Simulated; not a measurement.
## 1T-NbSSe monolayer in a perpendicular field

Wanted: the out-of-plane response of the 1T-NbSSe monolayer. A positive field points along +c.

Method: plane-wave DFT, PBE-D3(BJ), built-in PAW.

## Step 1: Set-up

The cell holds 3 atoms: 1 Se, 1 Nb and 1 S. Cell: a = 3.405 Å, b = 3.405 Å, c = 37.963 Å, α = 90.0°, β = 90.0°, γ = 120.0°. Vacuum lies along c.

## Step 2: Relaxation

The starting cell is a guess, so the in-plane lattice and the atoms are relaxed first, with the slab cut off from its images along the normal.

The input, input.yaml:

```yaml
crystal:
  lattice:
    - [3.405, 0.0, 0.0]
    - [-1.7025, 2.9488164999, 0.0]
    - [0.0, 0.0, 37.9627737689]
  atoms:
    - { symbol: Se, position: [0.6666666667, 0.3333333333, 0.4543925084] }
    - { symbol: Nb, position: [0.0, 0.0, 0.5029907233], spin: 1.0 }
    - { symbol: S, position: [0.3333333333, 0.6666666667, 0.5456074916] }
  periodic: [true, true, false]
magnetization:
  spin_polarized: true
kpoints:
  mp_grid: { grid: [12, 12, 1] }
hamiltonian:
  xc: pbe
  dispersion: d3bj
scf:
  occupations: { method: fermi_dirac, width: 0.05 }
  convergence: { dr2_threshold: 1.0e-09 }
relax:
  f_tol: 0.004
  max_steps: 90
  cell: {}
output:
  write_potential: true
  write_density: true
  volumetric_format: npy
```

Run with:

```bash
$ dft run input.yaml --threads 2 --pin off --max-ram 3072MiB --backend cpu --events-out ev --progress --plain --runs-dir out
```

Numbers of over 12 decimals in the logs are rounded to 6 here.

What it wrote:

```text
Warning: relax.cell: scf.convergence.dr2_threshold = 1e-9 eV is looser than the 1.65520640717e-10 eV advised for a relaxation that steers and ends on the stress (1e-10 eV for each atom of the cell: 3, times the square of relax.cell.stress_2d_tol = 0.05 N/m over 13.5 Å (the atoms' height at the walk's start and 5 Å past either face), 3.714e-2 GPa, over a crystal's default 0.05). What an SCF threshold leaves in a stress goes as its square root, and in the free energy as the threshold itself, and one threshold admits the most on a small cell: [figures from the program's tests cut] Set scf.convergence.dr2_threshold to 1.65520640717e-10 eV or tighter. [rest of the remark cut]
Engine: dft, aarch64-unknown-linux-gnu
Pseudopotentials: kind: paw
Pseudopotential: Se, paw, valence charge 16, recommended cutoff 420 eV (normal), Se.paw
Pseudopotential: Nb, paw, valence charge 13, recommended cutoff 420 eV (normal), Nb.paw
Pseudopotential: S, paw, valence charge 6, recommended cutoff 420 eV (normal), S.paw
Functional definition: PBE
  parameter kappa = 0.804
  parameter beta = 0.066725
  exchange = pbe_x(kappa = kappa, mu = beta*pi^2/3)
  correlation = pbe_c(beta = beta)
Crystal: 3 atoms, lattice volume = 381.174 Å³
Basis set: ecut = 420 eV, 7483 PW (Γ), exchange–correlation on 48×48×512 points (8 copies of the dense FFT grid, shifted against one another)
Bands: 22, of which v1, the nominal top of the filled ones, is band 18 counted from 1 (17 counted from 0)
Symmetry: 6 space group operations
Space group: P3m1 (ITA 156), of the structure as read, at distance tolerance 7.3e-5 Å
Magnetic group: BNS 156.49 (UNI 1279), of the structure as read, at distance tolerance 7.3e-5 Å
k-points: 19 of 144 (time reversal used)
Non-local potential: Se, projectors of the file, l = 0: 2, l = 1: 2, l = 2: 3, l = 3: 1
Non-local potential: Nb, projectors of the file, l = 0: 3, l = 1: 2, l = 2: 2, l = 3: 1
Non-local potential: S, projectors of the file, l = 0: 2, l = 1: 2, l = 2: 2
PAW form: soft (Blöchl's): semilocal exchange-correlation on the pseudo side does not see the compensation charge
PAW one-centre angular grid: Se, 590 points (default); XC on 64 Gauss nodes
PAW one-centre angular grid: Nb, 590 points (default); XC on 64 Gauss nodes
PAW one-centre angular grid: S, 110 points (default); XC on 64 Gauss nodes
Initial density: superposition of atomic densities (neutral atoms: chi_scale 0, normalization atom)
Starting moments: Σ|m| = 1 μB on 1 of 3 sites
Initial wavefunctions: pseudopotential atomic-orbital guess
Functional: x = pbe(κ = 0.804, μ = 0.219515), c = pbe(β = 0.066725)
SCF iter   1: F=—  HF=-10927.294528 eV  |F-HF|=—  |Δ(HF+E_count)|=         —  Δρ=1.46e-2 (↑1.46e-2 ↓1.12e-2)  dr2=4.28e0  dr2_m=3.77e-2  M=0.507 μB ∫|m|=0.684 μB  β_m=0.30  ethr=3.10e-3  ⟨swp⟩=15.0  Hψ=6566  notcnv=0
Mixer restart at iter 1: flushing history
preconditioner: auto → LDOS  [metal: Δε(μ)=0.019 eV  Ē_g=7.962 eV  σ=0.050 eV  W_gap=0.10  n_scr=22 (ndim 8)  ℏωp=7.8 eV  f_vac=0.799  D(μ)=1.95/eV (n_scr^D=10)]
spin=Collinear: LDOS preconditioning applied to the charge; magnetization (m = ρ↑ − ρ↓) channel mixes plain (no charge-response kernel on spin).
SCF iter   2: F=—  HF=-10926.915504 eV  |F-HF|=—  |Δ(HF+E_count)|=   3.79e-1  Δρ=9.20e-3 (↑9.20e-3 ↓6.95e-3)  dr2=1.59e0  dr2_m=2.01e-2  M=0.459 μB ∫|m|=0.651 μB  β_m=0.50  ethr=3.10e-3  ⟨swp⟩=3.6  Hψ=2044  notcnv=0  defer=1
SCF iter   3: F=—  HF=-10926.917389 eV  |F-HF|=—  |Δ(HF+E_count)|=   1.88e-3  Δρ=2.33e-3 (↑2.33e-3 ↓2.30e-3)  dr2=4.33e-2  dr2_m=3.99e-3  M=0.352 μB ∫|m|=0.541 μB  β_m=0.64  ethr=3.10e-3  ⟨swp⟩=3.1  Hψ=1742  notcnv=0  defer=1
SCF iter   4: F=—  HF=-10926.956206 eV  |F-HF|=—  |Δ(HF+E_count)|=         —  Δρ=1.84e-3 (↑1.84e-3 ↓1.54e-3)  dr2=2.41e-3  dr2_m=9.68e-3  M=0.188 μB ∫|m|=0.298 μB  β_m=0.64  ethr=1.24e-4  ⟨swp⟩=3.5  Hψ=2143  notcnv=0
SCF iter   5: F=—  HF=-10926.957556 eV  |F-HF|=—  |Δ(HF+E_count)|=   1.35e-3  Δρ=9.69e-4 (↑9.60e-4 ↓9.69e-4)  dr2=7.39e-5  dr2_m=3.22e-3  M=0.147 μB ∫|m|=0.224 μB  β_m=0.82  ethr=6.88e-6  ⟨swp⟩=3.2  Hψ=1703  notcnv=0
SCF iter   6: F=—  HF=-10926.959357 eV  |F-HF|=—  |Δ(HF+E_count)|=   1.80e-3  Δρ=3.33e-4 (↑2.93e-4 ↓3.33e-4)  dr2=1.69e-4  dr2_m=3.27e-4  M=0.072 μB ∫|m|=0.100 μB  β_m=0.89  ethr=2.11e-7  ⟨swp⟩=5.2  Hψ=2662  notcnv=0
SCF iter   7: F=—  HF=-10926.959725 eV  |F-HF|=—  |Δ(HF+E_count)|=   3.68e-4  Δρ=1.59e-4 (↑1.59e-4 ↓1.52e-4)  dr2=2.16e-5  dr2_m=8.32e-5  M=0.039 μB ∫|m|=0.051 μB  β_m=0.94  ethr=2.11e-7  ⟨swp⟩=3.3  Hψ=1831  notcnv=0
SCF iter   8: F=—  HF=-10926.959858 eV  |F-HF|=—  |Δ(HF+E_count)|=   1.33e-4  Δρ=4.22e-5 (↑4.22e-5 ↓3.48e-5)  dr2=8.78e-6  dr2_m=4.21e-6  M=0.006 μB ∫|m|=0.006 μB  β_m=0.97  ethr=6.18e-8  ⟨swp⟩=4.2  Hψ=2220  notcnv=0
SCF iter   9: F=—  HF=-10926.959865 eV  |F-HF|=—  |Δ(HF+E_count)|=   6.31e-6  Δρ=1.97e-5 (↑1.55e-5 ↓1.97e-5)  dr2=5.23e-7  dr2_m=1.03e-6  M=-0.002 μB ∫|m|=0.004 μB  β_m=0.99  ethr=2.51e-8  ⟨swp⟩=3.0  Hψ=1891  notcnv=0
SCF iter  10: F=—  HF=-10926.959866 eV  |F-HF|=—  |Δ(HF+E_count)|=   1.19e-6  Δρ=4.79e-6 (↑4.79e-6 ↓3.48e-6)  dr2=1.31e-7  dr2_m=4.60e-8  M=-0.001 μB ∫|m|=0.001 μB  β_m=0.83  ethr=1.49e-9  ⟨swp⟩=3.7  Hψ=2056  notcnv=0
SCF iter  11: F=—  HF=-10926.959866 eV  |F-HF|=—  |Δ(HF+E_count)|=   7.98e-9  Δρ=1.75e-6 (↑1.75e-6 ↓1.31e-6)  dr2=4.93e-9  dr2_m=7.44e-9  M=-0.000 μB ∫|m|=0.000 μB  β_m=0.81  ethr=3.73e-10  ⟨swp⟩=3.0  Hψ=1752  notcnv=0
SCF iter  12: F=—  HF=-10926.959866 eV  |F-HF|=—  |Δ(HF+E_count)|=   2.48e-8  Δρ=4.04e-7 (↑3.99e-7 ↓4.04e-7)  dr2=9.09e-10  dr2_m=4.48e-10  M=-0.000 μB ∫|m|=0.000 μB  β_m=0.78  ethr=1.41e-11  ⟨swp⟩=3.8  Hψ=2078  notcnv=0
SCF iter  13: F=—  HF=-10926.959866 eV  |F-HF|=—  |Δ(HF+E_count)|=   3.66e-9  Δρ=1.07e-7 (↑8.66e-8 ↓1.07e-7)  dr2=7.46e-11  dr2_m=2.49e-11  M=0.000 μB ∫|m|=0.000 μB  β_m=0.78  ethr=2.60e-12  ⟨swp⟩=3.4  Hψ=1921  notcnv=0
SCF iter  14: F=-10926.959866 eV  HF=-10926.959866 eV  |F-HF|=4.80e-10  |Δ(HF+E_count)|=  7.71e-10  Δρ=2.66e-8 (↑2.63e-8 ↓2.66e-8)  dr2=1.05e-11  dr2_m=9.05e-13  M=0.000 μB ∫|m|=0.000 μB  ethr=1.00e-12  ⟨swp⟩=7.8  Hψ=5844  notcnv=0
WARN: the starting moments were not kept: the SCF closed with an absolute magnetisation of 3.9e-6 μB, where they sum to 1 μB in size (1 site). That is at most 0.1 of that sum. Measured as dr2_m measures the in/out step, that magnetisation stands 2.6e-12 eV from none, at or under the dr2_threshold of 1.0e-9 eV: it is no larger than a step whose dr2_m would equal this threshold. The system may hold no moment; this SCF  [...]
[...]
iter 9 did not close the SCF: its close was put off for a magnetic moment that had not settled (scf_convergence_deferred on its scf_iter line)
SCF iter   9: F=-10927.150311 eV  HF=-10927.150311 eV  |F-HF|=1.38e-9  |Δ(HF+E_count)|=   7.90e-9  Δρ=2.15e-7 (↑1.87e-7 ↓2.15e-7)  dr2=1.51e-10  dr2_m=1.22e-10  M=-0.000 μB ∫|m|=0.000 μB  β_m=0.93  ethr=2.86e-12  ⟨swp⟩=11.3  Hψ=5903  notcnv=0
SCF iter  10: F=-10927.150311 eV  HF=-10927.150311 eV  |F-HF|=8.71e-10  |Δ(HF+E_count)|=  8.60e-10  Δρ=1.04e-7 (↑1.04e-7 ↓5.56e-8)  dr2=1.26e-10  dr2_m=1.45e-11  M=-0.000 μB ∫|m|=0.000 μB  ethr=1.00e-12  ⟨swp⟩=7.9  Hψ=5375  notcnv=0
the starting moments were not kept: the SCF closed with an absolute magnetisation of 2.5e-5 μB, where they sum to 1 μB in size (1 site). That is at most 0.1 of that sum. Measured as dr2_m measures the in/out step, that magnetisation stands 9.2e-11 eV from none, at or under the dr2_threshold of 1.0e-9 eV: it is no larger than a step whose dr2_m would equal this threshold.
SCF 3 converged in 10 iterations: F = -10927.150311 eV  dr2 = 1.26e-10
relax step   3: F+E_penalty+E_count = -10927.15031128 eV  Δ(F+E_penalty+E_count) = -6.815e-2 eV  max|allowed force component| = 1.288e-1 eV/Å  Δτ_max = 0.0810 Å  P = -0.490 N/m  Ω = 379.431 Å³  energy of the carried Pulay correction = +2.460e-5 eV  fix = [c, alpha, beta]  reactions: c -0.000 N/m  (10 SCF iters, accepted)
[...]
relax step   4: F+E_penalty+E_count = -10927.15167743 eV  Δ(F+E_penalty+E_count) = -1.366e-3 eV  max|allowed force component| = 1.802e-2 eV/Å  Δτ_max = 0.0064 Å  P = -0.078 N/m  Ω = 378.398 Å³  energy of the carried Pulay correction = +3.923e-5 eV  fix = [c, alpha, beta]  reactions: c -0.000 N/m  (9 SCF iters, accepted)
[...]
relax step   5: F+E_penalty+E_count = -10927.15170940 eV  Δ(F+E_penalty+E_count) = -3.198e-5 eV  max|allowed force component| = 1.521e-3 eV/Å  Δτ_max = 0.0005 Å  P = -0.004 N/m  Ω = 378.089 Å³  energy of the carried Pulay correction = +4.362e-5 eV  fix = [c, alpha, beta]  reactions: c -0.000 N/m  (8 SCF iters, accepted)
Initial wavefunctions: pseudopotential atomic-orbital guess (no wavefunctions were taken with the density)
iter 1 solved again at ethr=1.75e-7 eV; its pass at ethr=3.10e-3 eV (dr2=6.14e-5 eV) is discarded
SCF iter   1: F=—  HF=-10927.151660 eV  |F-HF|=—  |Δ(HF+E_count)|=         —  Δρ=2.02e-6 (↑2.00e-6 ↓2.02e-6)  dr2=1.24e-8  dr2_m=2.41e-11  M=0.000 μB ∫|m|=0.000 μB  β_m=0.65  ethr=1.75e-7  ⟨swp⟩=6.2  Hψ=10410  notcnv=0
eigensolver tolerance schedule: the retry pair's looser diagonalisation over-reported the residual by 4932.50 of it (diagonalisation noise at 0.39 of the residual, at the tolerance the schedule requests for it); recorded, not acted on — ethr = c·dr2/N_el stays at c = 1.0e-1
preconditioner: auto → LDOS  [metal: Δε(μ)=0.072 eV  Ē_g=7.903 eV  σ=0.050 eV  W_gap=0.33  n_scr=18 (ndim 8)  ℏωp=7.9 eV  f_vac=0.812  D(μ)=1.99/eV (n_scr^D=10)]
spin=Collinear: LDOS preconditioning applied to the charge; magnetization (m = ρ↑ − ρ↓) channel mixes plain (no charge-response kernel on spin).
SCF iter   2: F=—  HF=-10927.151657 eV  |F-HF|=—  |Δ(HF+E_count)|=   2.92e-6  Δρ=6.72e-7 (↑6.72e-7 ↓6.54e-7)  dr2=2.31e-9  dr2_m=1.29e-11  M=0.000 μB ∫|m|=0.000 μB  β_m=0.50  ethr=3.56e-11  ⟨swp⟩=5.2  Hψ=2799  notcnv=0
SCF iter   3: F=—  HF=-10927.151657 eV  |F-HF|=—  |Δ(HF+E_count)|=   3.09e-9  Δρ=3.35e-7 (↑3.35e-7 ↓3.27e-7)  dr2=2.82e-10  dr2_m=8.32e-12  M=0.000 μB ∫|m|=0.000 μB  β_m=0.62  ethr=6.59e-12  ⟨swp⟩=3.2  Hψ=1407  notcnv=0
SCF iter   4: F=-10927.151657 eV  HF=-10927.151657 eV  |F-HF|=5.20e-10  |Δ(HF+E_count)|=   1.93e-9  Δρ=7.87e-8 (↑6.59e-8 ↓7.87e-8)  dr2=5.51e-11  dr2_m=1.50e-12  M=0.000 μB ∫|m|=0.000 μB  ethr=1.00e-12  ⟨swp⟩=11.7  Hψ=6575  notcnv=0
the starting moments were not kept: the SCF closed with an absolute magnetisation of 7.9e-6 μB, where they sum to 1 μB in size (1 site). That is at most 0.1 of that sum. Measured as dr2_m measures the in/out step, that magnetisation stands 9.1e-12 eV from none, at or under the dr2_threshold of 1.0e-9 eV: it is no larger than a step whose dr2_m would equal this threshold.
SCF 6 converged in 4 iterations: F = -10927.151657 eV  dr2 = 5.51e-11
relax step   6: F+E_penalty+E_count = -10927.15165671 eV  Δ(F+E_penalty+E_count) = +5.270e-5 eV  max|allowed force component| = 1.547e-3 eV/Å  Δτ_max = 0.0000 Å  P = -0.003 N/m  Ω = 378.089 Å³  fix = [c, alpha, beta]  reactions: c -0.000 N/m  stress off target by 2.93e-3 N/m on what of the cell is left free  SCF on the basis re-selected at this cell (its energy is not comparable with the rows above)  (4 SCF iters)
basis re-selected at this cell: Δ(F+E_penalty+E_count) = +5.270e-5 eV, ΔP = +0.001 N/m vs the last step (what re-selecting the basis moved, of the pressure what is left beyond the Pulay correction that the steps carried, after the strain that the cell walked since its last selection, with what the two solves' SCF thresholds leave and, on support functions, any second-order correction that the steps lacked; it is no m [...]
SCF converged after 4 iterations
Magnetization: 0.0000 μB (17.5000 up, 17.5000 down)
Absolute magnetization: 0.0000 μB (∫|ρ↑−ρ↓|, with the PAW one-centre terms)
Spin contamination: 0.0000 ħ² per cell (⟨S²⟩ above its minimum at these occupations)
Per-site moments (μB) at R_I (Å): [(-6.012786391568016e-7, 1.074667), (3.889053880066686e-6, 1.019502), (-7.69634455806553e-8, 1.019502)]
Free energy (F): -10927.151657 eV
Harris-Foulkes:  -10927.151657 eV  (|F-HF|=5.20e-10)
Internal energy: -10927.135154 eV  (E = F + TS)
E sigma→0 (E₀):  -10927.143405 eV
Entropy (-TS):   -0.016503 eV (-5.501 meV/atom)
Fermi energy:    -5.047867 eV
--- Per-component energies (eV) ---
  E_band       = -1048.721898
  E_kinetic    = 619.400412
  E_local      = -92249.773680  (includes V_loc(G=0)·N_el)
  E_nonlocal   = -448.612000
  E_hartree    = 45660.959527
  E_xc         = -377.135036
  E_vxc        = -398.897195  (∫ρ·V_xc dr)
  E_paw        = -5584.490562  (= ΣΔE_a)
  E_vpaw       = 107.242853  (= ΣTr[D̂ρ^β])
  E_aug_tail   = -0.000579  (compensation charges beyond the density's cutoff)
  E_ewald      = 41453.474889
  E_disp       = -0.958123  (pairwise vdW)
  E_smearing   = -0.016503  (= −TS)
  E_closure    = 0.000000  (closes the sum)
  Σ components = -10927.151657   (vs F -10927.151657, Δ=0.00e0)
--- Forces (eV/Å), atoms counted from 1 ---
  atom   1  Se    -0.00000000     0.00000000    -0.00154688
  atom   2  Nb    -0.00000000    -0.00000000     0.00145616
  atom   3  S      0.00000000    -0.00000000     0.00009167
  max |Σ_I F_I| component: 9.47e-7 eV/Å
--- 2D stress c σ (N/m, compression-positive) ---
       -0.002932       0.000000      -0.000000
        0.000000      -0.002932       0.000000
       -0.000000       0.000000      -0.000000
  P = ½ c Tr σ = -0.0029 N/m
--- Band table (eV; the first three rows and the last of 38) ---
  k-point 0 ↑: bands = [... 14 lower, -7.4875, -5.0616, -5.0616, -4.9900, -4.9900, -4.8532, -1.2910, -1.2910]
  k-point 1 ↑: bands = [... 14 lower, -7.1815, -6.0215, -5.6577, -4.9648, -4.3913, -4.3777, -1.6795, -1.3416]
  k-point 2 ↑: bands = [... 14 lower, -7.3786, -6.8114, -6.1553, -5.1603, -4.0226, -3.8890, -2.1112, -1.3948]
  k-point 18 ↓: bands = [... 14 lower, -8.3278, -8.2607, -8.1566, -3.7557, -3.7377, -3.6381, -1.2650, -1.1303]
  the weakly bound empty levels are not read free of the cell's end (no_gap_told)
--- Relaxed structure (5 steps of the walk, 5 accepted, 1 SCFs on fresh bases) ---
  F+E_penalty+E_count = -10927.15165671 eV   max|allowed force component| = 1.547e-3 eV/Å   (the final SCF, on the basis selected at the relaxed cell)
  cell:  # Å, volume = 378.0894 Å³
    - [3.391197, -1.0216435899041057e-18, 0]
    - [-1.695598, 2.936863, 0]
    - [0, 0, 37.9627737689]
  atoms:
    - { symbol: Se, position: [0.666667, 0.333333, 0.457571] }
    - { symbol: Nb, position: [-2.093201183953061e-19, 0, 0.502844] }
    - { symbol: S, position: [0.333333, 0.666667, 0.542576] }
```

Wall time 90 s (2 threads of Arm Neoverse V2, shared host); peak memory 0.73 GiB; 3 min of CPU time.

Step by step:

```
step  energy less that of the first step (eV)  largest force component (eV/Å)  volume (Å³)
   1                                   0.0000                          1.5137       381.17
   2                                  -0.1223                          1.3498       378.46
   3                                  -0.1904                          0.1288       379.43
   4                                  -0.1918                          0.0180       378.40
   5                                  -0.1918                          0.0015       378.09
  6*                                  -0.1918                          0.0015       378.09
```

Relaxation steps marked * repeat the geometry before them on a plane-wave basis chosen anew for their cell, so energy and pressure can jump there.

Forces are held to the 6 operations that the run works with; a distortion that breaks them can't arise in this run.

```
cell as run  before  after  change
      a (Å)   3.405  3.391  -0.4 %
      b (Å)   3.405  3.391  -0.4 %
```

The atoms that moved most (Å, along periodic axes as changes of fractional coordinates times the final cell, across vacuum about the mean position):

```
atom     dx     dy      dz  length
 Se1  0.000  0.000   0.121   0.121
  S3  0.000  0.000  -0.115   0.115
 Nb2  0.000  0.000  -0.006   0.006
```

The relaxed structure:

```xyz
3
Lattice="3.3912 0.0000 0.0000 -1.6956 2.9369 0.0000 0.0000 0.0000 37.9628" Properties=species:S:1:pos:R:3
Se    1.6956    0.9790   17.3707
Nb    0.0000    0.0000   19.0894
S     0.0000    1.9579   20.5977
```

This step gave:

```
energy at zero smearing : -10927.1434 eV
```

The lattice constant a goes from 3.405 to 3.391 Å.

[end of part 1 of 2]

[Logs are printed without paths, hosts, clocks, repeated set-up lines and the standing remarks that a program may print on its own settings, such as how far it seeks lower states.]

[Hosts, paths, dates, database ids (printed as entryN), source tags and the programs' standing remarks are cut or masked in the printed files.]

[Maps of the electrostatic potential energy from the program leave out the sawtooth potential of an applied field or a dipole correction, so their vacuum need not be flat; planar profiles and work functions include it.]
